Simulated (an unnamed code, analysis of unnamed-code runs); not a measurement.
# Vibrations at Be_Al in AlP (F-43m)

Aim: the vibrational modes that Be_Al brings to AlP (F-43m) at charge −1. Model: a cell of 64 host atoms with 1 Al taken out and 1 Be put in, relaxed beforehand.

Program: the unnamed code. Level of theory: plane-wave PAW DFT, PBE; finite-displacement force constants among the atoms nearest to a defect, the others at rest. Results are calculated unless marked as measured.

## Step 1: The starting structure

The cell holds 64 atoms: 31 Al, 32 P and 1 Be. Its edges and angles: a = 11.014 Å, b = 11.014 Å, c = 11.014 Å, α = 90.0°, β = 90.0°, γ = 90.0°. It derives from AlP (space group F-43m). Nearest the centre at fractional (0.500, 0.500, 0.500): Be57 at 0.01 Å, P8 at 2.24 Å, P46 at 2.24 Å, P31 at 2.24 Å, P53 at 2.25 Å, Al12 at 3.83 Å, Al42 at 3.83 Å, Al27 at 3.83 Å. The cell carries charge −1.

The cell's shortest repeat is 11.0 Å.

## Step 2: Vibrational modes, charge −1

Forces under small displacements give the force constants. A mode that lives on the defect needs only the atoms around it, at up to six displacements each.

The 5 atoms nearest to the defect's light atom are displaced in turn, the others stay at rest.

Input file phon.qm1/input.yaml:

```yaml
crystal:
  lattice:
    - [11.01445076, 0.0, 0.0]
    - [0.0, 0.0, -11.01445076]
    - [0.0, 11.01445076, 0.0]
  atoms:
    - { symbol: Al, position: [0.00030330774, 0.0005162258, -0.00024640085] }
    - { symbol: Al, position: [0.00037070114, 0.25096052738, 0.25022850038] }
    - { symbol: Al, position: [0.25075706769, 0.00060331366, 0.25023755065] }
    - { symbol: Al, position: [0.25075246328, 0.2510066227, -0.00013864675] }
    - { symbol: P, position: [0.12620266633, 0.12642048934, 0.37530734817] }
    - { symbol: P, position: [0.12617354932, 0.37606253426, 0.12567991492] }
    - { symbol: P, position: [0.3758154176, 0.12644434466, 0.1256848562] }
    - { symbol: P, position: [0.38285335052, 0.38309489383, 0.38231120486] }
    - { symbol: Al, position: [0.00030598768, 0.00052167403, 0.49977772091] }
    - { symbol: Al, position: [0.00023974107, 0.2509804904, 0.74930593672] }
    - { symbol: Al, position: [0.25077986758, 0.00047306131, 0.74929722756] }
    - { symbol: Al, position: [0.25402172159, 0.25424927667, 0.49768896392] }
    - { symbol: P, position: [0.12540721086, 0.1256220151, 0.87468173078] }
    - { symbol: P, position: [0.12590214391, 0.37564981086, 0.62465028915] }
    - { symbol: P, position: [0.37544404457, 0.12611505727, 0.62461991628] }
    - { symbol: P, position: [0.37542665354, 0.37564578926, 0.87418403949] }
    - { symbol: Al, position: [0.00027637253, 0.50052925033, -0.00021970968] }
    - { symbol: Al, position: [0.00022260135, 0.75006096538, 0.25022728827] }
    - { symbol: Al, position: [0.25401528906, 0.49846893424, 0.25346737634] }
    - { symbol: Al, position: [0.2507597177, 0.75008725649, -0.00032773437] }
    - { symbol: P, position: [0.1259000958, 0.62541505389, 0.37488340609] }
    - { symbol: P, position: [0.12538634968, 0.87543638853, 0.12485606587] }
    - { symbol: P, position: [0.37541511007, 0.6254171574, 0.12532223549] }
    - { symbol: P, position: [0.37541674292, 0.87494789077, 0.37488980658] }
    - { symbol: Al, position: [0.00033242838, 0.50051660842, 0.49974195195] }
    - { symbol: Al, position: [0.00037513227, 0.75006193939, 0.74929552773] }
    - { symbol: Al, position: [0.25402274621, 0.50260483534, 0.74606602924] }
    - { symbol: Al, position: [0.25400542088, 0.74683344753, 0.50184706472] }
    - { symbol: P, position: [0.12619150904, 0.62499555776, 0.87387594038] }
    - { symbol: P, position: [0.12620037626, 0.8746424206, 0.6242571235] }
    - { symbol: P, position: [0.38284863689, 0.61798853492, 0.61721563338] }
    - { symbol: P, position: [0.37584353421, 0.87464016958, 0.87385062942] }
    - { symbol: Al, position: [0.50027499095, 0.00055808334, -0.0002327018] }
    - { symbol: Al, position: [0.4982365615, 0.25425459628, 0.25347979215] }
    - { symbol: Al, position: [0.74984100301, 0.00046187277, 0.25021509263] }
    - { symbol: Al, position: [0.74983452573, 0.25100803846, -0.00033195119] }
    - { symbol: P, position: [0.62520025524, 0.12612977097, 0.37488064978] }
    - { symbol: P, position: [0.62517725576, 0.37566476416, 0.12533415446] }
    - { symbol: P, position: [0.87520228805, 0.12562056786, 0.12482755114] }
    - { symbol: P, position: [0.87472097027, 0.37564696722, 0.37487754203] }
    - { symbol: Al, position: [0.5003212869, 0.00052759863, 0.49974157021] }
    - { symbol: Al, position: [0.5023766178, 0.25424524648, 0.7460396363] }
    - { symbol: Al, position: [0.74984881726, 0.00059993574, 0.74930239298] }
    - { symbol: Al, position: [0.74660195135, 0.25424768433, 0.50184132073] }
    - { symbol: P, position: [0.62477295816, 0.12643419436, 0.87385444917] }
    - { symbol: P, position: [0.61775852917, 0.38309090277, 0.61720624988] }
    - { symbol: P, position: [0.8744113379, 0.1264236432, 0.62424221381] }
    - { symbol: P, position: [0.87440720928, 0.37606967606, 0.87384903785] }
    - { symbol: Al, position: [0.5003072639, 0.50054756917, -0.00025451799] }
    - { symbol: Al, position: [0.50234664847, 0.74681394455, 0.25347631578] }
    - { symbol: Al, position: [0.74657700449, 0.50260316228, 0.25348404625] }
    - { symbol: Al, position: [0.74981065145, 0.75009367759, -0.00015121173] }
    - { symbol: P, position: [0.61773913208, 0.61798657972, 0.38231577094] }
    - { symbol: P, position: [0.62473675465, 0.87465618093, 0.12567136193] }
    - { symbol: P, position: [0.8743733272, 0.62501546194, 0.12566878779] }
    - { symbol: P, position: [0.87441580439, 0.87464649764, 0.37527503409] }
    - { symbol: Be, position: [0.50030050473, 0.50053666731, 0.49976679559] }
    - { symbol: Al, position: [0.49824593549, 0.74682936268, 0.74603353287] }
    - { symbol: Al, position: [0.74660961134, 0.49848558069, 0.74602000759] }
    - { symbol: Al, position: [0.74659881782, 0.7468301911, 0.49766497453] }
    - { symbol: P, position: [0.62519589493, 0.6254226265, 0.87416667576] }
    - { symbol: P, position: [0.62519935433, 0.87495233924, 0.6246259716] }
    - { symbol: P, position: [0.87474055396, 0.62541409683, 0.62459360163] }
    - { symbol: P, position: [0.87520707141, 0.87542115068, 0.8746690081] }
  host:
    repeats: [2, 2, 2]
    atoms:
      - { symbol: Al, position: [0.0, 0.0, 0.0] }
      - { symbol: Al, position: [0.0, 0.5, 0.5] }
      # ... 6 more atoms of the perfect host
total_charge: -1
basis:
  ecutwfc: 420
  xc_grid: 2
hamiltonian:
  xc: pbe
kpoints:
  mp_grid: { grid: [1, 1, 1] }
scf:
  occupations: { method: fermi_dirac, width: 0.01 }
  max_iter: 80
output: {}
checkpoint:
  read: "../qm1.relax_smeared.run"
  write: "../phon.qm1.run"
  compress: false
  write_wavefunctions: false
  write_every: 100000
phonons:
  supercell: [1, 1, 1]
  displaced_sites: [7, 30, 45, 52, 56]
```

Command:

```sh
> dft run input.yaml --threads 4 --pin off --max-ram 8478MiB --backend cpu --events-out ev --progress --plain --runs-dir out
```

Numbers of over 12 decimals in the logs are rounded to 6 here.

What it wrote:

```text
[... repeated set-up lines and file paths are left out, and long positions are rounded to six places ...]
Warning: at least one further symmetry operation maps every atom of the structure, as the run holds it, onto an atom to within 4.01e-5 (fractional), and is not used: no operation is sought that the atoms, as the run holds them, miss by more than 2.00e-5, [...]
Engine: dft, x86_64-unknown-linux-gnu
Pseudopotentials: kind: paw
Pseudopotential: Al, paw, valence charge 3, recommended cutoff 420 eV (normal), Al.paw
Pseudopotential: P, paw, valence charge 5, recommended cutoff 420 eV (normal), P.paw
Pseudopotential: Be, paw, valence charge 2, recommended cutoff 420 eV (normal), Be.paw
Functional definition: PBE
  parameter kappa = 0.804
  parameter beta = 0.066725
  exchange = pbe_x(kappa = kappa, mu = beta*pi^2/3)
  correlation = pbe_c(beta = beta)
Crystal: 64 atoms, lattice volume = 1336.253 Å³
Basis set: ecut = 420 eV, 26001 PW (Γ), exchange–correlation on 150×150×150 points (8 copies of the dense FFT grid, shifted against one another)
Bands: 192, of which v1, the nominal top of the filled ones, is band 128 counted from 1 (127 counted from 0)
Symmetry: 1 space group operations
k-points: 1
Non-local potential: Al, projectors of the file, l = 0: 2, l = 1: 2, l = 2: 1
Non-local potential: P, projectors of the file, l = 0: 2, l = 1: 2, l = 2: 2
Non-local potential: Be, projectors of the file, l = 0: 2, l = 1: 2, l = 2: 1
PAW form: soft (Blöchl's): semilocal exchange-correlation on the pseudo side does not see the compensation charge
PAW one-centre angular grid: Al, 110 points (default); XC on 64 Gauss nodes
PAW one-centre angular grid: P, 110 points (default); XC on 64 Gauss nodes
PAW one-centre angular grid: Be, 110 points (default); XC on 64 Gauss nodes
Initial density: read from a saved state, or passed on in memory by an earlier SCF of this step, an earlier step, the calling program or the single point that the run made first
Initial wavefunctions: those read from a saved state, or passed on in memory by an earlier step or the calling program
Functional: x = pbe(κ = 0.804, μ = 0.219515), c = pbe(β = 0.066725)
iter 1 solved again at ethr=2.15e-11 eV; its pass at ethr=3.10e-3 eV (dr2=5.50e-8 eV) is discarded
SCF iter   1: F=—  HF=-40967.854933 eV  |F-HF|=—  |Δ(HF+E_count)|=         —  Δρ=1.54e-6  dr2=5.51e-8  ethr=2.15e-11  ⟨swp⟩=1.0  Hψ=534  notcnv=0
preconditioner: auto → Resta (q_TF=auto, 2.071 Å⁻¹)  ε∞=4.7  [insulator: Δε(μ)=1.559 eV  Ē_g=8.413 eV  σ=0.010 eV  W_gap=1.00  n_scr=202 (ndim 8)  ℏωp=16.3 eV  f_vac=0.000  D(μ)=0.00/eV (n_scr^D=0)  ε∞_Penn≈4.7]
SCF iter   2: F=—  HF=-40967.854933 eV  |F-HF|=—  |Δ(HF+E_count)|=   1.34e-8  Δρ=9.65e-7  dr2=2.02e-8  ethr=2.15e-11  ⟨swp⟩=1.0  Hψ=192  notcnv=0
SCF iter   3: F=—  HF=-40967.854933 eV  |F-HF|=—  |Δ(HF+E_count)|=   1.37e-8  Δρ=2.24e-7  dr2=1.44e-9  ethr=7.88e-12  ⟨swp⟩=2.0  Hψ=265  notcnv=0
SCF iter   4: F=-40967.854933 eV  HF=-40967.854933 eV  |F-HF|=1.46e-11  |Δ(HF+E_count)|=   1.07e-9  Δρ=5.00e-8  dr2=3.98e-11  ethr=1.00e-12  ⟨swp⟩=4.0  Hψ=800  notcnv=0
SCF 1 converged in 4 iterations: F = -40967.854933 eV  dr2 = 3.98e-11
[...]
SCF 2 converged in 7 iterations: F = -40967.854902 eV  dr2 = 2.05e-12
[...]
SCF 3 converged in 9 iterations: F = -40967.854896 eV  dr2 = 3.04e-12
[...]
SCF 4 converged in 7 iterations: F = -40967.854901 eV  dr2 = 2.04e-12
[...]
SCF 5 converged in 9 iterations: F = -40967.854897 eV  dr2 = 3.03e-12
[...]
SCF 6 converged in 7 iterations: F = -40967.854897 eV  dr2 = 2.34e-12
[...]
SCF 7 converged in 9 iterations: F = -40967.854901 eV  dr2 = 2.85e-12
[...]
SCF 8 converged in 7 iterations: F = -40967.854902 eV  dr2 = 2.01e-12
[...]
SCF 9 converged in 9 iterations: F = -40967.854896 eV  dr2 = 2.94e-12
[...]
SCF 10 converged in 7 iterations: F = -40967.854897 eV  dr2 = 2.35e-12
[...]
SCF 11 converged in 9 iterations: F = -40967.854901 eV  dr2 = 3.00e-12
[...]
SCF 12 converged in 7 iterations: F = -40967.854902 eV  dr2 = 2.05e-12
[...]
SCF 13 converged in 9 iterations: F = -40967.854896 eV  dr2 = 2.98e-12
[...]
SCF 14 converged in 7 iterations: F = -40967.854912 eV  dr2 = 2.09e-12
[...]
SCF 27 converged in 9 iterations: F = -40967.854902 eV  dr2 = 3.15e-12
[...]
SCF 28 converged in 7 iterations: F = -40967.854897 eV  dr2 = 2.40e-12
[...]
SCF 29 converged in 9 iterations: F = -40967.854901 eV  dr2 = 3.06e-12
[...]
SCF 30 converged in 7 iterations: F = -40967.854896 eV  dr2 = 2.39e-12
[...]
SCF 31 converged in 9 iterations: F = -40967.854902 eV  dr2 = 2.97e-12
SCF converged after 4 iterations
Free energy (F): -40967.854933 eV
Harris-Foulkes:  -40967.854933 eV  (|F-HF|=1.46e-11)
Internal energy: -40967.854933 eV  (E = F + TS)
E sigma→0 (E₀):  -40967.854933 eV
Fermi energy:    5.606844 eV
--- Per-component energies (eV) ---
  E_band       = 109.658241
  E_kinetic    = 2993.300687
  E_local      = -2711.664178  (includes V_loc(G=0)·N_el)
  E_nonlocal   = 1414.677644
  E_hartree    = 822.845214
  E_xc         = -3228.891415
  E_vxc        = -2873.216424  (∫ρ·V_xc dr)
  E_paw        = -32770.793615  (= ΣΔE_a)
  E_vpaw       = -359.129928  (= ΣTr[D̂ρ^β])
  E_aug_tail   = 0.000029  (compensation charges beyond the density's cutoff)
  E_ewald      = -7487.329299
  E_smearing   = -0.000000  (= −TS)
  E_closure    = 0.000000  (closes the sum)
  E_deformation_potential = -11.717446  (in the stress; not in F)
  Σ components = -40967.854933   (vs F -40967.854933, Δ=0.00e0)
--- Forces (eV/Å), atoms counted from 1 ---
  atom   1  Al    -0.00026975    -0.00002045    -0.00064347
  atom   2  Al    -0.00110229    -0.00042494    -0.00061372
  [... 5 atoms left out ...]
  atom   8  P      0.00113955     0.00087598    -0.00089562
  [... 3 atoms left out ...]
  atom  12  Al    -0.00043342     0.00099843     0.00068579
  [... 14 atoms left out ...]
  atom  27  Al    -0.00097556     0.00036908     0.00077805
  [... 3 atoms left out ...]
  atom  31  P      0.00111925    -0.00087026     0.00112449
  [... 2 atoms left out ...]
  atom  34  Al     0.00108095    -0.00087989     0.00027993
  [... 7 atoms left out ...]
  atom  42  Al    -0.00067366     0.00079627     0.00019834
  [... 1 atom left out ...]
  atom  44  Al     0.00068985    -0.00085456     0.00048013
  [... 1 atom left out ...]
  atom  46  P     -0.00132477    -0.00062916    -0.00112084
  [... 6 atoms left out ...]
  atom  53  P     -0.00093519     0.00081292     0.00099886
  [... 3 atoms left out ...]
  atom  57  Be    -0.00012366    -0.00002551    -0.00015385
  [... 7 atoms left out ...]
  max |Σ_I F_I| component: 4.30e-6 eV/Å
--- Band table (eV) ---
  k-point 0: bands = ["-6.5654", "-5.7302", "-5.7301", "-5.7106", [... 184 left out ...] "10.7094", "10.7885", "10.7886", "10.7886"]
--- Phonons: 30 displaced members + reference (amplitude 0.0025 Å, Σ member SCF iterations 238) ---
  symmetry images taken by strict's conditions (phonons.symmetry_images: auto; settled by no image being taken that strict refuses)
  force constants formed among 5 of 64 sites (P 7, P 30, P 45, P 52, Be 56); the other 59 at rest. The modes move the named sites alone.
  the frequencies, the zero-point energy and the sums are of the block with the acoustic sum rule laid on its rows. Row sums over every site: 1.5e-4 eV/Å² at the most
  transpose residual: 3.0e-5 eV/Å²
  largest component of a force at the reference: 1.3e-3 eV/Å on a named site, 1.5e-3 eV/Å on a site at rest
  frequencies among the named sites at Γ of the cell (cm⁻¹): 231.41 231.41 231.41 305.96 305.97 305.97 307.31 323.73 323.74 323.75 324.71 324.72 478.64 478.69 478.71
  unstable modes among the named sites: 0
  frequencies as built, with no sum rule (cm⁻¹): 231.40 231.41 231.41 305.96 305.96 305.97 307.31 323.73 323.74 323.74 324.71 324.72 478.64 478.69 478.71
  zero-point energy: 0.308482 eV/cell   skipped modes (ω ≤ 0): 0
  not written: the harmonic force-constant file, the file of eigenvectors (these modes' are written with the force constants), the density of states and the dispersion, which are of every site
```

It took 1.7 min on 4 threads of Intel Xeon Platinum 8488C (Sapphire Rapids), shared host; peak memory 1.2 GiB; 6.3 min of CPU time.

Frequencies (cm⁻¹): 231, 231, 231, 306, 306, 306, 307, 324, 324, 324, 325, 325, 479, 479, 479.

The highest modes, neighbours within 0.3 cm⁻¹ together, with the atoms that hold the largest share of the mass-weighted motion:

```tsv
mode (cm⁻¹)	modes	mostly on	share
479	3	Be57	0.84
325	2	4 P atoms	1.00
324	3	4 P atoms	1.00
307	1	4 P atoms	1.00
306	3	4 P atoms	1.00
```

Displacements in the mode at 479 cm⁻¹ (one member of the set), the longest set to 1:

```tsv
atom	x	y	z
Be57	0.03	-0.78	-0.62
P53	-0.06	0.10	0.10
P46	0.06	0.10	0.09
P31	-0.01	0.05	0.03
P8	0.00	0.05	0.03
```

## Step 3: Summary of results

```yaml
atoms_displaced: 5
highest_modes: 479 (3 modes), 325 (2 modes), 324 (3 modes), 307 cm⁻¹
highest_mode_lies_on: Be57, share 0.84
```

What this shows: The highest mode among the displaced atoms lies at 479 cm⁻¹, with a share of 0.84 on Be57. No mode lies more than 3 % above the host's highest zone-centre mode (482 cm⁻¹, from a linear-response run of the host's unit cell, which may be at another functional or a lower cutoff, so it is good to some per cent); those near or below it would mix with host modes that the held atoms shut out, so they aren't local modes for certain. In the relaxed cell the nearest neighbours of Be57 are P53 at 2.24 Å, P46 at 2.24 Å and P8 at 2.24 Å. Limits: harmonic modes at zero temperature, the far atoms held, one cell of 64 atoms sampled at the zone centre, and PBE's own bond lengths, which move frequencies by a few per cent.

[Logs are printed without paths, hosts, clocks, repeated set-up lines and the standing remarks that a program may print on its own settings, such as how far it seeks lower states.]

[Hosts, paths, dates, database ids (printed as entryN), source tags and the programs' standing remarks are cut or masked in the printed files.]

[For some hosts the program warned that the k-mesh of the response run may be too coarse for force constants and the static dielectric constant; such warnings are not shown here.]
